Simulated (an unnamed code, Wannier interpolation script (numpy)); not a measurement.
# honeycomb Sn sheet capped with F on both sides: topological class of the filled bands

Do the filled bands of honeycomb Sn sheet capped with F on both sides carry a topological index?

Main program and level: unnamed code; PBE, plane waves, spinors with spin–orbit coupling.

This is a report of a sequence of runs, with most program output left out.

## (1) The structure

The cell holds 4 atoms: 2 Sn and 2 F. Cell: a = 5.021 Å, b = 5.021 Å, c = 17.420 Å, α = 90.0°, β = 90.0°, γ = 120.0°. own sheet built from covalent radii, 13 A of vacuum; start for a relaxation. Vacuum lies along c.

 

## (2) Coarse relaxation

The built sheet is only a guess, so atoms and in-plane cell are relaxed first, cheaply: no spin–orbit coupling and a coarse mesh. The height of the cell is held.

Input file input.yaml:

```yaml
crystal:
  lattice:
    - [5.020776, 0.0, 0.0]
    - [-2.510388, 4.348119, 0.0]
    - [0.0, 0.0, 17.42]
  atoms:
    - { symbol: Sn, position: [0.33333333, 0.66666667, 0.51435132] }
    - { symbol: Sn, position: [0.66666667, 0.33333333, 0.48564868] }
    - { symbol: F, position: [0.33333333, 0.66666667, 0.62686567] }
    - { symbol: F, position: [0.66666667, 0.33333333, 0.37313433] }
kpoints:
  mp_grid: { grid: [4, 4, 1] }
scf:
  occupations: { method: fermi_dirac, width: 0.05 }
  max_iter: 100
hamiltonian:
  xc: pbe
relax:
  adjacent_minimum: "off"
  f_tol: 0.05
  max_steps: 40
  cell: { fix: [c, alpha, beta] }
```

On the command line:

```sh
$ dft run input.yaml --threads 4 --pin off --max-ram 10240MiB --backend cpu --events-out ev --progress --plain --runs-dir out
```

The job ended after 3.3 s (4 threads of Arm Neoverse V2, shared host; peak memory 0.56 GiB).

The steps of the relaxation:

```csv
step,energy less that of the first step (eV),largest force component (eV/Å),pressure (GPa),volume (Å³)
1,0.0000,0.0956,0.16,380.29
2,0.0071,0.1411,-0.05,384.46
3,-0.0010,0.0463,0.05,383.86
4,-0.0006,0.0157,0.01,385.64
5*,-0.0035,0.0155,0.02,385.64
```

Relaxation steps marked * repeat the geometry before them on a plane-wave basis chosen anew for their cell, so energy and pressure can jump there. Relaxation step 2 was tried and not accepted.

Forces are held to the 12 operations that the run works with; a distortion that breaks them can't arise in this run.

```csv
cell as run,before,after,change
a (Å),5.021,5.056,+0.7 %
b (Å),5.021,5.056,+0.7 %
```

Final coordinates:

```xyz
4
Lattice="5.0559 0.0000 0.0000 -2.5280 4.3786 0.0000 0.0000 0.0000 17.4200" Properties=species:S:1:pos:R:3
Sn    0.0000    2.9190    8.9628
Sn    2.5280    1.4595    8.4572
F     0.0000    2.9190   10.9272
F     2.5280    1.4595    6.4928
```

## (3) Relaxation

A finer mesh and a tighter force limit carry the relaxation on; a new start also renews the basis for the changed cell.

Input file input.yaml:

```yaml
crystal:
  lattice:
    - [5.0559345682, 0.0, 0.0]
    - [-2.5279672841, 4.3785677759, 0.0]
    - [0.0, 0.0, 17.42]
  atoms:
    - { symbol: Sn, position: [0.3333333333, 0.6666666667, 0.5145136286] }
    - { symbol: Sn, position: [0.6666666667, 0.3333333333, 0.4854863714] }
    - { symbol: F, position: [0.3333333333, 0.6666666667, 0.6272799937] }
    - { symbol: F, position: [0.6666666667, 0.3333333333, 0.3727200063] }
kpoints:
  mp_grid: { grid: [6, 6, 1] }
scf:
  occupations: { method: fermi_dirac, width: 0.05 }
  max_iter: 100
hamiltonian:
  xc: pbe
relax:
  adjacent_minimum: "off"
  f_tol: 0.01
  max_steps: 60
  cell: { fix: [c, alpha, beta] }
```

The job ended after 3.6 s (4 threads; peak memory 0.66 GiB).

Relaxation path:

```csv
step,energy less that of the first step (eV),largest force component (eV/Å),pressure (GPa),volume (Å³)
1,0.0000,0.0195,-0.04,385.64
2,0.0011,0.0683,-0.07,383.18
3,-0.0019,0.0034,-0.02,383.27
4*,-0.0009,0.0034,-0.02,383.27
```

Relaxation steps marked * repeat the geometry before them on a plane-wave basis chosen anew for their cell, so energy and pressure can jump there. Relaxation step 2 was tried and not accepted.

The run keeps the 12 symmetry operations that it works with, so distortions that break them were not tested.

```csv
cell as run,before,after,change
a (Å),5.056,5.040,-0.3 %
b (Å),5.056,5.040,-0.3 %
```

Final coordinates:

```cif
data_structure
_symmetry_space_group_name_H-M 'P 1'
_symmetry_Int_Tables_number 1
_cell_length_a 5.0404
_cell_length_b 5.0404
_cell_length_c 17.4200
_cell_angle_alpha 90.000
_cell_angle_beta 90.000
_cell_angle_gamma 120.000
_cell_volume 383.27
loop_
_atom_site_label
_atom_site_type_symbol
_atom_site_fract_x
_atom_site_fract_y
_atom_site_fract_z
_atom_site_occupancy
Sn1 Sn 0.33333 0.66667 0.51497 1
Sn2 Sn 0.66667 0.33333 0.48503 1
F3 F 0.33333 0.66667 0.62770 1
F4 F 0.66667 0.33333 0.37230 1
```

## (4) The state with spin–orbit coupling, the unnamed code

Spin–orbit coupling can change the order of the bands, so the run uses two-component states.

Input file input.yaml:

```yaml
crystal:
  lattice:
    - [5.0403964984, 0.0, 0.0]
    - [-2.5201982492, 4.3651114128, 0.0]
    - [0.0, 0.0, 17.42]
  atoms:
    - { symbol: Sn, position: [0.3333333333, 0.6666666667, 0.5149680962] }
    - { symbol: Sn, position: [0.6666666667, 0.3333333333, 0.4850319038] }
    - { symbol: F, position: [0.3333333333, 0.6666666667, 0.6276980116] }
    - { symbol: F, position: [0.6666666667, 0.3333333333, 0.3723019884] }
kpoints:
  mp_grid: { grid: [5, 5, 1] }
  band_path:
    path:
      - [0.0, 0.0, 0.0]
      - [0.5, 0.0, 0.0]
      - [0.3333333333, 0.3333333333, 0.0]
      - [0.0, 0.0, 0.0]
    npoints: 15
scf:
  occupations: { method: fermi_dirac, width: 0.05 }
  n_extra_bands: 12
  max_iter: 120
hamiltonian:
  xc: pbe
magnetization:
  noncollinear: true
  spin_orbit: true
output:
  write_bands: true
  eigenvalues: true
checkpoint:
  write: ck
basis:
  ecutwfc: "51.4 Ry"
```

It took 65 s on 4 threads; peak memory 3.3 GiB.

This step gave:

```
Fermi energy                      : -3.770 eV
gap, the smaller of mesh and path : 0.297 eV
```

The run, held to time reversal, converged; its Fermi energy lies at -3.77 eV on this program's zero.

## (5) Topological invariants

The run restarts from the converged density, follows the filled states over planes of the zone, and reads parities where the symmetry of the state allows it.

input.yaml, the sections that differ from step 4:

```yaml
kpoints:
  mp_grid: { grid: [5, 5, 1] }
checkpoint:
  read: ck
output:
  topological_invariants: true
# crystal, scf, hamiltonian, magnetization, basis: as in step 4
```

Run time: 52 s. Hardware: 4 threads; peak memory 2.5 GiB.

Planes of the zone:

```csv
normal,place,result
b3,centre,ν = 1
```

Odd-parity filled bands at the time-reversal-invariant points:

```csv
k,odd bands
"(0.0, 0.0, 0.0)",20
"(0.0, 0.5, 0.0)",22
"(0.5, 0.0, 0.0)",22
"(0.5, 0.5, 0.0)",22
```

The Z₂ index is 1: the filled bands are those of a quantum spin Hall system, with protected edge states across the direct gap.

## (6) Summary of results

```yaml
direct_gap_between_filled_and_empty_bands: open
z_index_of_the_sheet: 1
```

In words: The Z₂ index is 1: the filled bands are those of a quantum spin Hall system, with protected edge states across the direct gap. Semilocal functionals can invert narrow gaps falsely.

[Logs and program files are shortened in this print: banners, set-up blocks, solver, clock and traceback lines can be left out without a mark of their own.]

[Logs are printed without paths, hosts, clocks, repeated set-up lines and the standing remarks that a program may print on its own settings, such as how far it seeks lower states.]

[Hosts, paths, dates, database ids (printed as entryN), source tags and the programs' standing remarks are cut or masked in the printed files.]

[Where a cell is said to come from a database of computed structures, the database is the Materials Project.]

[Lattice constants of own cells that a recipe calls measured were typed without a cited source.]
